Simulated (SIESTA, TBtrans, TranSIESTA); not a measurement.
# Green-function transport: 7 atomic layers of ZnS(001), S-terminated, between Pt(100) leads (relaxed at zero bias, lead layers held), part 4 of 4

A study of how the conductance of 7 atomic layers of ZnS(001), S-terminated, between Pt(100) leads (relaxed at zero bias, lead layers held) changes with the level of theory. The current runs along the third cell vector; the first and last atoms are layers of the leads.

SIESTA 5.4.2, TranSIESTA 5.4.2 and TBtrans 5.4.2; PBE, numerical atomic orbitals (DZP), PseudoDojo norm-conserving files converted to PSML; other levels are named step by step (the session's first sound run).

So far, conductance (G₀): step 5 (transmission at zero bias) 0.0383; step 7 (case periodic cell) 0.0383; step 9 (case basis SZP, periodic cell) 0.0167; step 11 (LDA PseudoDojo norm-conserving, case functional LDA, periodic …) 0.0499.

## (13) T(E) at 0 V

This step: PBE, numerical atomic orbitals (DZP), PseudoDojo norm-conserving files converted to PSML; Hamiltonian of the periodic cell between leads' self-energies (TBtrans 5.4.2).

Input file TBT.fdf:

```
TS.Voltage 0 eV
TBT.HS DEV.TSHS
%block TBT.k
  28 0 0 0.0
  0 28 0 0.0
  0 0 1 0.0
%endblock TBT.k
%block TBT.Contour.line
  from -0.62 eV to 0.62 eV
  delta 0.04 eV
  method mid-rule
%endblock TBT.Contour.line
TBT.T.Bulk true
TBT.DOS.Gf true
TBT.T.Eig 0
TBT.Elecs.Eta 0.0001 eV
%include DEV.fdf
```

Launch:

```sh
> OMP_NUM_THREADS=1 mpirun -n 4 tbtrans TBT.fdf > dense.tbt0.out
```

The log of the run:

```text
[set-up: chosen lines alone; mixer, timer, moment and ruler lines and repeats of a warning are left out throughout]
                           *  WELCOME TO TBtrans  *
reinit: Reading from file TBT.fdf
reinit: System Label: DEV
tbt: Number of transport k-points = 394
tbt: Electronic temperature (reference)             =  300.0000 K
tbt: No applied bias
tbt:           >> Electrodes <<
tbt: >> Left
tbt:   Chemical shift                               =    0.000000 eV
tbt:   Electronic temperature                       =  300.000000 K
[...]
tbt:   Electronic temperature                       =  300.000000 K
tbt:   Electrode self-energy imaginary Eta          =  0.1000E-03 eV
ts:              >> TBtrans contour <<
 Left principal cell is perfect!
 Right principal cell is perfect!
Region (17): [A]-device
  [ 9 -- 25 ]
  [ 1 -- 8 ]
  [ 9 -- 14 ]
  [ 26 -- 33 ]
  [ 19 -- 25 ]
Region (4): [TRI] device region
tbt: [memory] sum of electrode and sparse: 11.935 MB
tbt: Estimated file size of DEV.TBT.nc: 28.254 MB
[...]
Currents (ensure entire Fermi function window):
Left -> Right, V [V] / I [A]:  0.00000     V /  0.00000     A
Left -> Right, V [V] / P [W]:  0.00000     V /  0.00000     W
```

The job ended after 20 min (4 MPI ranks of Arm Neoverse V1, shared host; peak memory 0.22 GiB).

One spin. The transmission by energy, zero at the Fermi level:

| energy (eV) | transmission |
| --- | --- |
| -0.600 | 0.0142 |
| -0.560 | 0.0148 |
| -0.480 | 0.0154 |
| -0.440 | 0.0170 |
| -0.360 | 0.0185 |
| -0.320 | 0.0222 |
| -0.240 | 0.0329 |
| -0.200 | 0.0428 |
| -0.160 | 0.0449 |
| -0.080 | 0.0468 |
| -0.040 | 0.0508 |
| 0.000 | 0.0459 |
| 0.040 | 0.0412 |
| 0.080 | 0.0427 |
| 0.120 | 0.0471 |
| 0.160 | 0.0464 |
| 0.200 | 0.0436 |
| 0.240 | 0.0416 |
| 0.320 | 0.0475 |
| 0.360 | 0.0468 |
| 0.440 | 0.0377 |
| 0.480 | 0.0402 |
| 0.560 | 0.0270 |
| 0.600 | 0.0267 |

The conductance is 0.0458 G0, 20 % over that of the case PBE, DZP. Per area that is a resistance of 0.0444 Ω µm².

## (14) Levels compared

This step: transmission of one junction over levels of basis, functional and code, with cost (SIESTA post-processed).

The levels are set side by side. They share one geometry, unless a row names other leads, so they differ by the settings that each row names.

Times from shared hosts. All levels:

```csv
level,program,"T at E_F, sum over listed spins",conductance (G0),r.m.s. of T(E) from the first row,"core-minutes, all zero-bias steps"
"PBE, DZP",TBtrans,0.03471,0.03831,0,106.4
periodic cell,TBtrans,0.03481,0.03833,0.003043,78.72
"basis SZP, periodic cell",TBtrans,0.01533,0.01674,0.02446,27.93
"functional LDA, periodic cell",TBtrans,0.04626,0.04993,0.009027,71.77
"periodic cell, transverse k mesh 28×28",TBtrans,0.04591,0.0458,0.00764,132.8
```

1e-10 stands for smaller values and for energies where a level's lead has no channel. The transmission by energy, zero at the Fermi level:

| energy (eV) | PBE, DZP | periodic cell | basis SZP, periodic cell | functional LDA, periodic cell | periodic cell, transverse k mesh … |
| --- | --- | --- | --- | --- | --- |
| -0.600 | 0.0149 | 0.0146 | 0.00560 | 0.0188 | 0.0142 |
| -0.520 | 0.0158 | 0.0154 | 0.00622 | 0.0196 | 0.0149 |
| -0.440 | 0.0167 | 0.0165 | 0.00638 | 0.0213 | 0.0170 |
| -0.360 | 0.0177 | 0.0170 | 0.00685 | 0.0218 | 0.0185 |
| -0.240 | 0.0336 | 0.0327 | 0.0153 | 0.0406 | 0.0329 |
| -0.160 | 0.0405 | 0.0396 | 0.0187 | 0.0509 | 0.0449 |
| -0.120 | 0.0571 | 0.0580 | 0.0342 | 0.0643 | 0.0488 |
| -0.080 | 0.0524 | 0.0525 | 0.0310 | 0.0628 | 0.0468 |
| 0.000 | 0.0347 | 0.0348 | 0.0153 | 0.0463 | 0.0459 |
| 0.080 | 0.0517 | 0.0482 | 0.0174 | 0.0620 | 0.0427 |
| 0.120 | 0.0578 | 0.0602 | 0.0210 | 0.0646 | 0.0471 |
| 0.160 | 0.0531 | 0.0516 | 0.0170 | 0.0653 | 0.0464 |
| 0.240 | 0.0390 | 0.0407 | 0.0203 | 0.0508 | 0.0416 |
| 0.320 | 0.0640 | 0.0621 | 0.0153 | 0.0777 | 0.0475 |
| 0.360 | 0.0443 | 0.0458 | 0.0158 | 0.0482 | 0.0468 |
| 0.400 | 0.0534 | 0.0388 | 0.0117 | 0.0511 | 0.0357 |
| 0.440 | 0.0253 | 0.0249 | 0.0270 | 0.0292 | 0.0377 |
| 0.480 | 0.0506 | 0.0551 | 0.0122 | 0.0634 | 0.0402 |
| 0.520 | 0.0286 | 0.0298 | 0.00869 | 0.0362 | 0.0305 |
| 0.600 | 0.0263 | 0.0267 | 0.00655 | 0.0359 | 0.0267 |

## (15) Summary of results

```
conductance, PBE, DZP                                                                : 0.0383 G₀
conductance, periodic cell                                                           : 0.0383 G₀
conductance, basis SZP, periodic cell                                                : 0.0167 G₀
conductance, functional LDA, periodic cell                                           : 0.0499 G₀
conductance, periodic cell, transverse k mesh 28×28                                  : 0.0458 G₀
largest force component left on a free atom in the relaxation shown, at its settings : 0.0632 eV/Å
```

The conductance is 0.0383 G0 by PBE, DZP and spans 0.0167 (basis SZP, periodic cell) to 0.0499 G0 (functional LDA, periodic cell) over the 5 levels of the ladder counted here; side tests aren't counted. So the choice decides the result. In the case PBE, DZP the junction passes 0.93 % of what the lead's channels allow. Among rungs that give a conductance the cost spans 28 to 133 core-minutes on shared hosts, where costs within about 30 % count as alike and the number of cycles enters too; among the ladder's rungs the cheapest within 10 % of the conductance by PBE, DZP is periodic cell, a match at the Fermi level that need not hold over the whole curve. In the case basis SZP, periodic cell T(E) doesn't run one way near the Fermi level; it lies from 0.014 to 0.031 within 0.08 eV. T(E) is not on one transverse mesh throughout (14×14 and 28×28), so differences between cases hold the meshes' errors too. TranSIESTA warns that the electrodes have fewer than the 20 k-points along the current that it recommends. The first level has open boundaries; rungs on a periodic cell are best compared with each other, since against an open run the change of boundary enters too. The barrier is strained to the lead's lattice, with one termination and registry; semilocal functionals give it too small a gap. Spin-orbit coupling is left out. Of the session's 17 records, 4 are not shown: repeated electrode runs and relaxations, cycles of the same form as earlier ones, some side tests of settings, or summaries that rest on unsound runs.

[Logs are printed without paths, hosts, clocks, repeated set-up lines and the standing remarks that a program may print on its own settings, such as how far it seeks lower states.]

[Hosts, paths, dates, database ids (printed as entryN), source tags and the programs' standing remarks are cut or masked in the printed files.]

[The hand estimate by Mott's formula is printed only where it lies within 25 % of the full integral.]
